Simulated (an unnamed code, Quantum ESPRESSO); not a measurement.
# Charging Cu(111), 5 layers, part 2 of 5

Aim: potential against charge for Cu(111), 5 layers facing a metal electrode, and the capacitance that follows.

Quantum ESPRESSO 7.5; plane-wave DFT, PBE, GBRV ultrasoft pseudopotentials; geometry by the unnamed code with PAW datasets.

So far. Step 2 (Relaxation with the unnamed code):  Held were the atoms numbered 1, 2 and 3; the forces quoted are those on the free ones.

### 3. SCF with pw.x: charge -0.0169 e

ESM with bc3 puts vacuum below and a metal electrode at the cell's upper end, z = c/2, which holds the counter charge and sets the zero of potential. tot_charge counts missing electrons, so a negative value adds electrons. The energies and forces that the log prints for charged cells are not used here.

Level of this step: plane-wave DFT, PBE, GBRV ultrasoft pseudopotentials (Quantum ESPRESSO 7.5).

q0.in

```
&control
  prefix = 'q0'
  outdir = './out'
  pseudo_dir = './pseudo'
  calculation = 'scf'
  tprnfor = .true.
/
&system
  ibrav = 0
  nat = 5
  ntyp = 1
  ecutwfc = 40
  ecutrho = 200
  occupations = 'smearing'
  smearing = 'mv'
  degauss = 0.02
  assume_isolated = 'esm'
  esm_bc = 'bc3'
  tot_charge = -0.0169
/
&electrons
  conv_thr = 1e-08
  mixing_beta = 0.4
  electron_maxstep = 120
  mixing_mode = 'local-TF'
/
ATOMIC_SPECIES
  Cu  63.5460  cu_pbe_v1.2.uspp.F.UPF
CELL_PARAMETERS angstrom
  2.55265548011376 0.00000000002887 0.00000000000000
  1.27632774003188 2.21066449290251 0.00000000000000
  0.00000000000000 0.00000000000000 23.33693788710000
ATOMIC_POSITIONS crystal
  Cu  0.666666666667 0.666666666667 -0.071494767323
  Cu  0.000000000000 0.000000000000 0.017815770477
  Cu  0.333333333333 0.333333333333 0.107126308177
  Cu  0.666666666667 0.666666666667 0.196436845877
  Cu  0.000000000000 0.000000000000 0.285747383677
K_POINTS automatic
  12 12 1 0 0 0
```

Command:

```bash
$ OMP_NUM_THREADS=1 mpirun -n 4 pw.x -nk 4 -in q0.in > q0.out
```

Output:

```text
Program PWSCF v.7.5 starts
[citation notice left out]

     Parallel version (MPI & OpenMP), running on       4 processor cores
     Number of MPI processes:                 4
     Threads/MPI process:                     1

     MPI processes distributed on     1 nodes
[...]
Current dimensions of program PWSCF are:
     Max number of different atomic species (ntypx) = 10
     Max number of k-points (npk) =  40000
     Max angular momentum in pseudopotentials (lmaxx) =  4
     Message from routine setup:
     using ibrav=0 with symmetry is DISCOURAGED, use correct ibrav instead

     K-points division:     npool     =       4
     Subspace diagonalization in iterative solution of the eigenvalue problem:
     a serial algorithm will be used

     G-vector sticks info
     --------------------
     sticks:   dense  smooth     PW     G-vecs:    dense   smooth      PW
     Sum         313     253     85                42403    30453    5959

     Using Slab Decomposition

     bravais-lattice index     =            0
     lattice parameter (alat)  =       4.8238  a.u.
     unit-cell volume          =     888.7007 (a.u.)^3
     number of atoms/cell      =            5
     number of atomic types    =            1
     number of electrons       =        95.02
     number of Kohn-Sham states=           57
     kinetic-energy cutoff     =      40.0000  Ry
     charge density cutoff     =     200.0000  Ry
     scf convergence threshold =      1.0E-08
     mixing beta               =       0.4000
     number of iterations used =            8  local-TF  mixing
     Exchange-correlation= SLA  PW   PBE  PBE
                           (   1   4   3   4   0   0   0)

     Effective Screening Medium Method
     =================================
     Boundary Conditions: Vacuum-Slab-Metal
     total charge in unit cell        =  -0.0169
     grid points for fit at edges     =        4

     celldm(1)=   4.823820  celldm(2)=   0.000000  celldm(3)=   0.000000
     celldm(4)=   0.000000  celldm(5)=   0.000000  celldm(6)=   0.000000

     crystal axes: (cart. coord. in units of alat)
               a(1) = (   1.000000   0.000000   0.000000 )
               a(2) = (   0.500000   0.866025   0.000000 )
               a(3) = (   0.000000   0.000000   9.142220 )

     reciprocal axes: (cart. coord. in units 2 pi/alat)
               b(1) = (  1.000000 -0.577350  0.000000 )
               b(2) = ( -0.000000  1.154701  0.000000 )
               b(3) = (  0.000000  0.000000  0.109383 )

     PseudoPot. # 1 for Cu read from file:
     ./pseudo/cu_pbe_v1.2.uspp.F.UPF
     Pseudo is Ultrasoft + core correction, Zval = 19.0
     Generated by new atomic code, or converted to UPF format
     Using radial grid of  867 points,  6 beta functions with:
                l(1) =   0
                l(2) =   0
                l(3) =   1
                l(4) =   1
                l(5) =   2
                l(6) =   2
     Q(r) pseudized with  8 coefficients,  rinner =    1.150   1.150   1.150
                                                       1.150   1.150

     atomic species   valence    mass     pseudopotential
     Cu               19.00    63.54600     Cu( 1.00)

      6 Sym. Ops. (no inversion) found

   Cartesian axes

     site n.     atom                  positions (alat units)
         1        Cu     tau(   1) = (   1.0000000   0.5773503  -0.6536209  )
         2        Cu     tau(   2) = (   0.0000000   0.0000000   0.1628757  )
         3        Cu     tau(   3) = (   0.5000000   0.2886751   0.9793723  )
         4        Cu     tau(   4) = (   1.0000000   0.5773503   1.7958689  )
         5        Cu     tau(   5) = (   0.0000000   0.0000000   2.6123654  )

     number of k points=    19  Marzari-Vanderbilt smearing, width (Ry)=  0.0200
                       cart. coord. in units 2pi/alat
        k(    1) = (   0.0000000   0.0000000   0.0000000), wk =   0.0138889
        k(    2) = (  -0.0000000   0.0962250   0.0000000), wk =   0.0833333
        k(    3) = (  -0.0000000   0.1924501   0.0000000), wk =   0.0833333
        k(    4) = (  -0.0000000   0.2886751   0.0000000), wk =   0.0833333
        k(    5) = (  -0.0000000   0.3849002   0.0000000), wk =   0.0833333
        k(    6) = (  -0.0000000   0.4811252   0.0000000), wk =   0.0833333
        k(    7) = (   0.0000000  -0.5773503   0.0000000), wk =   0.0416667
        k(    8) = (   0.0833333   0.1443376   0.0000000), wk =   0.0833333
        k(    9) = (   0.0833333   0.2405626   0.0000000), wk =   0.1666667
        k(   10) = (   0.0833333   0.3367877   0.0000000), wk =   0.1666667
[...]
k(   19) = (   0.3333333  -0.5773503   0.0000000), wk =   0.0277778

     Dense  grid:    42403 G-vectors     FFT dimensions: (  24,  24, 200)

     Smooth grid:    30453 G-vectors     FFT dimensions: (  20,  20, 180)

     Initial potential from superposition of free atoms

     starting charge      90.0000, renormalised to      95.0169

     negative rho (up, down):  1.393E-04 0.000E+00
     Starting wfcs are   65 randomized atomic wfcs

     Self-consistent Calculation

     iteration #  1     ecut=    40.00 Ry     beta= 0.40
     Davidson diagonalization with overlap
     c_bands:  3 eigenvalues not converged
     c_bands:  3 eigenvalues not converged
     c_bands:  2 eigenvalues not converged
     ethr =  1.00E-02,  avg # of iterations = 10.3

     negative rho (up, down):  4.324E-02 0.000E+00

     total energy              =   -2014.08649857 Ry
     estimated scf accuracy    <      58.41067684 Ry

     iteration #  2     ecut=    40.00 Ry     beta= 0.40
[...]
negative rho (up, down):  4.686E-02 0.000E+00

[...]
total energy              =   -2016.14047885 Ry
     estimated scf accuracy    <     108.89046890 Ry

     iteration #  3     ecut=    40.00 Ry     beta= 0.40
[...]
negative rho (up, down):  3.546E-02 0.000E+00

[...]
total energy              =   -2018.39036858 Ry
     estimated scf accuracy    <       1.54138722 Ry

     iteration #  4     ecut=    40.00 Ry     beta= 0.40
[...]
negative rho (up, down):  2.780E-02 0.000E+00

[...]
total energy              =   -2018.77085853 Ry
[...]
iteration # 14     ecut=    40.00 Ry     beta= 0.40
[...]
c_bands:  1 eigenvalues not converged
     c_bands:  1 eigenvalues not converged
     c_bands:  2 eigenvalues not converged
[...]
negative rho (up, down):  1.130E-03 0.000E+00

[...]
total energy              =   -2018.86242576 Ry
     estimated scf accuracy    <       0.00072064 Ry

[...]
iteration # 17     ecut=    40.00 Ry     beta= 0.40
[...]
c_bands:  1 eigenvalues not converged
[...]
negative rho (up, down):  1.747E-05 0.000E+00

[...]
total energy              =   -2018.85671828 Ry
     estimated scf accuracy    <       0.00015437 Ry

     iteration # 18     ecut=    40.00 Ry     beta= 0.40
[...]
negative rho (up, down):  2.766E-04 0.000E+00

[...]
total energy              =   -2018.84977003 Ry
     estimated scf accuracy    <       0.00004674 Ry

     iteration # 19     ecut=    40.00 Ry     beta= 0.40
[...]
negative rho (up, down):  5.058E-05 0.000E+00

[...]
total energy              =   -2018.85022053 Ry
     estimated scf accuracy    <       0.00000543 Ry

     iteration # 20     ecut=    40.00 Ry     beta= 0.40
[...]
negative rho (up, down):  1.249E-04 0.000E+00

[...]
total energy              =   -2018.84937631 Ry
     estimated scf accuracy    <       0.00000182 Ry

     iteration # 21     ecut=    40.00 Ry     beta= 0.40
[...]
negative rho (up, down):  7.516E-05 0.000E+00

[...]
total energy              =   -2018.84886355 Ry
     estimated scf accuracy    <       0.00000069 Ry

     iteration # 22     ecut=    40.00 Ry     beta= 0.40
[...]
c_bands:  1 eigenvalues not converged
[...]
negative rho (up, down):  5.067E-05 0.000E+00

[...]
total energy              =   -2018.84841074 Ry
     estimated scf accuracy    <       0.00000030 Ry

     iteration # 23     ecut=    40.00 Ry     beta= 0.40
[...]
c_bands:  1 eigenvalues not converged
[...]
negative rho (up, down):  5.585E-05 0.000E+00

[...]
total energy              =   -2018.84874363 Ry
     estimated scf accuracy    <       0.00000071 Ry

     iteration # 24     ecut=    40.00 Ry     beta= 0.40
[...]
negative rho (up, down):  6.015E-05 0.000E+00

[...]
End of self-consistent calculation

          k = 0.0000 0.0000 0.0000 (  3785 PWs)   bands (ev):

  -115.4895-115.4888-115.4481-115.2108-115.2060 -72.9095 -72.8766 -72.8390
   -72.8390 -72.8384 -72.8384 -72.8311 -72.7786 -72.7786 -72.5783 -72.5783
   -72.5743 -72.5743 -72.5638 -72.5585 -12.0654 -11.1949  -9.8520  -8.5925
    -8.0780  -6.0560  -6.0363  -5.9323  -5.9323  -5.8693  -5.8430  -5.8430
    -5.8394  -5.8394  -5.5999  -5.5999  -5.5765  -5.5765  -5.5169  -5.0876
    -5.0876  -5.0345  -5.0345  -4.8202  -4.8202  -4.5926  -4.5926  -4.5013
    -4.5013  -3.9991  -3.3182   0.6002   1.4354   2.0204   3.3806   3.6909
     6.0675

          k =-0.0000 0.0962 0.0000 (  3779 PWs)   bands (ev):

  -115.4888-115.4882-115.4475-115.2102-115.2053 -72.9078 -72.8761 -72.8454
   -72.8446 -72.8405 -72.8398 -72.8302 -72.7839 -72.7800 -72.5839 -72.5799
   -72.5798 -72.5757 -72.5632 -72.5579 -11.8418 -10.9779  -9.6474  -8.4074
    -7.9267  -6.1592  -6.1194  -5.9917  -5.9077  -5.8773  -5.8591  -5.8493
    -5.7840  -5.7649  -5.6760  -5.6174  -5.5877  -5.5405  -5.5023  -5.1559
    -5.1423  -5.0155  -5.0051  -4.8907  -4.8202  -4.8179  -4.5933  -4.5237
    -4.4979  -3.5288  -2.7349   0.7977   1.6346   2.1944   3.5731   3.8866
     6.2753

          k =-0.0000 0.1925 0.0000 (  3757 PWs)   bands (ev):

  -115.4870-115.4865-115.4459-115.2085-115.2036 -72.9032 -72.8752 -72.8613
   -72.8598 -72.8446 -72.8437 -72.8305 -72.7981 -72.7837 -72.5991 -72.5950
   -72.5836 -72.5796 -72.5616 -72.5564 -11.1879 -10.3500  -9.0732  -7.9123
    -7.5301  -6.4205  -6.2851  -6.1827  -6.1402  -5.9590  -5.8615  -5.7639
    -5.7087  -5.7050  -5.6159  -5.5878  -5.5496  -5.4341  -5.3380  -5.2990
    -5.2113  -5.1453  -5.0782  -4.9947  -4.8228  -4.7680  -4.5967  -4.4889
    -4.0739  -2.7175  -1.5805   1.3836   2.2281   2.7375   4.1646   4.4776
     6.8982

          k =-0.0000 0.2887 0.0000 (  3794 PWs)   bands (ev):

  -115.4845-115.4841-115.4437-115.2061-115.2013 -72.8993 -72.8814 -72.8791
   -72.8740 -72.8501 -72.8490 -72.8327 -72.8164 -72.7888 -72.6197 -72.6157
   -72.5889 -72.5848 -72.5596 -72.5543 -10.1698  -9.4075  -8.3073  -7.3918
    -7.1095  -6.7329  -6.4628  -6.3453  -6.2802  -6.0597  -5.8594  -5.8146
    -5.6818  -5.6744  -5.5600  -5.5273  -5.4343  -5.3345  -5.2348  -5.2096
    -5.0326  -5.0204  -4.9377  -4.8661  -4.8015  -4.6009  -4.5351  -4.4768
    -3.4800  -1.7346  -0.1459   2.3395   3.2072   3.6970   5.1632   5.4489
     7.5645

          k =-0.0000 0.3849 0.0000 (  3786 PWs)   bands (ev):

  -115.4820-115.4817-115.4415-115.2037-115.1989 -72.9095 -72.9018 -72.8837
   -72.8739 -72.8555 -72.8543 -72.8381 -72.8307 -72.7939 -72.6403 -72.6363
   -72.5941 -72.5901 -72.5575 -72.5522  -8.9775  -8.4289  -7.7793  -7.2652
    -7.0497  -6.9414  -6.6726  -6.4147  -6.1203  -6.0733  -5.8609  -5.7748
    -5.7500  -5.4857  -5.4699  -5.2543  -5.1643  -5.1229  -4.9187  -4.8475
    -4.8073  -4.7545  -4.7247  -4.6449  -4.6042  -4.5452  -4.4509  -4.1440
    -2.6272  -0.5691   1.4884   3.4827   4.1289   4.6406   5.0289   5.4781
     6.4762

          k =-0.0000 0.4811 0.0000 (  3796 PWs)   bands (ev):

  -115.4802-115.4799-115.4398-115.2020-115.1972 -72.9235 -72.9170 -72.8853
   -72.8694 -72.8596 -72.8582 -72.8469 -72.8357 -72.7976 -72.6553 -72.6513
   -72.5980 -72.5939 -72.5560 -72.5507  -8.0924  -7.8396  -7.6413  -7.2905
    -7.1937  -7.0546  -6.8642  -6.4912  -6.1043  -5.9535  -5.8223  -5.7299
    -5.6944  -5.5134  -5.1384  -5.0783  -4.8642  -4.7386  -4.6137  -4.6016
    -4.5696  -4.5407  -4.4495  -4.3297  -4.3198  -4.2499  -3.7323  -3.0729
    -1.5505   0.0591   1.7328   2.3916   3.0945   3.9543   5.2736   5.6998
     6.4954

[...]
the Fermi energy is    -2.9536 ev

!    total energy              =   -2018.84871194 Ry
     estimated scf accuracy    <          7.1E-09 Ry
     smearing contrib. (-TS)   =      -0.00022748 Ry
     internal energy E=F+TS    =   -2018.84848446 Ry

     The total energy is F=E-TS. E is the sum of the following terms:
     one-electron contribution = -160019.97129559 Ry
     hartree contribution      =   80001.40586147 Ry
     xc contribution           =    -193.97884637 Ry
     ewald contribution        =   78193.69579603 Ry

     convergence has been achieved in  24 iterations

     negative rho (up, down):  6.015E-05 0.000E+00

     Forces acting on atoms (cartesian axes, Ry/au):

     atom    1 type  1   force =     0.00000000    0.00000000   -0.00066842
     atom    2 type  1   force =     0.00000000    0.00000000   -0.00080949
     atom    3 type  1   force =     0.00000000    0.00000000    0.00008974
     atom    4 type  1   force =     0.00000000    0.00000000   -0.00013117
     atom    5 type  1   force =     0.00000000    0.00000000    0.00054585

     Total force =     0.001194     Total SCF correction =     0.001118
     SCF correction compared to forces is large: reduce conv_thr to get better values

[...]
=------------------------------------------------------------------------------=
   JOB DONE.
=------------------------------------------------------------------------------=
[...]
```

Read from the output:

```
Fermi energy                                                   : -2.954 eV
vacuum line at the lower end of the cell, over the Fermi level : 4.777 eV
slope of the potential above                                   : -0.5372 eV/Å
vacuum line at the upper end of the cell, over the Fermi level : 2.956 eV
```

Electrostatic potential energy of an electron; zero at the Fermi level. Table of potential energy, planar mean by z:

z (Å), potential energy, planar mean (eV) and a bar from the least value:
```
    -11.5        4.8 ##############################
    -11.0        4.8 ##############################
    -10.5        4.8 ##############################
    -10.0        4.8 ##############################
     -9.5        4.8 ##############################
     -9.0        4.8 ##############################
     -8.5        4.8 ##############################
     -8.0        4.8 ##############################
     -7.5        4.8 ##############################
     -7.0        4.8 ##############################
     -6.5        4.8 ##############################
     -6.0        4.8 ##############################
     -5.5        4.8 ##############################
     -5.0        4.8 ##############################
     -4.5        4.7 ##############################
     -4.0        4.7 ##############################
     -3.5        4.4 ##############################
     -3.0        3.4 #############################
     -2.5       -0.3 #########################
     -2.0      -15.4 #########
     -1.5      -21.4 ###
     -1.0       -3.6 #####################
     -0.5       -0.5 #########################
      0.0      -12.2 ############
      0.5      -23.5 
      1.0       -5.9 ###################
      1.5       -0.1 #########################
      2.0       -8.8 ################
      2.5      -23.9 
      3.0       -8.6 ################
      3.5        0.0 #########################
      4.0       -5.8 ###################
      4.5      -23.5 
      5.0      -12.3 ############
      5.5       -0.4 #########################
      6.0       -3.5 #####################
      6.5      -21.5 ###
      7.0      -15.5 #########
      7.5       -0.3 #########################
      8.0        3.4 #############################
      8.5        4.2 #############################
      9.0        4.3 #############################
      9.5        4.1 #############################
     10.0        3.8 #############################
     10.5        3.6 #############################
     11.0        3.3 ############################
     11.5        3.0 ############################
```

The run needed 24 iterations to bring the estimated error under 1e-08 Ry.

Inside the slab this potential holds the local part of the pseudopotentials, which can be repulsive at the nuclei; only its value in the vacuum has a meaning of its own.

Gauss's law asks for a slope of 180.95 q/A = -0.542 eV/Å in the gap; the run gives -0.537.

(Part 2 of 5 ends here.)

[Logs are printed without paths, hosts, clocks, repeated set-up lines and the standing remarks that a program may print on its own settings, such as how far it seeks lower states.]

[Hosts, paths, dates, database ids (printed as entryN), source tags and the programs' standing remarks are cut or masked in the printed files.]

[Maps of the electrostatic potential energy from the unnamed code leave out the sawtooth potential of an applied field or a dipole correction, so their vacuum need not be flat; planar profiles and work functions include it.]
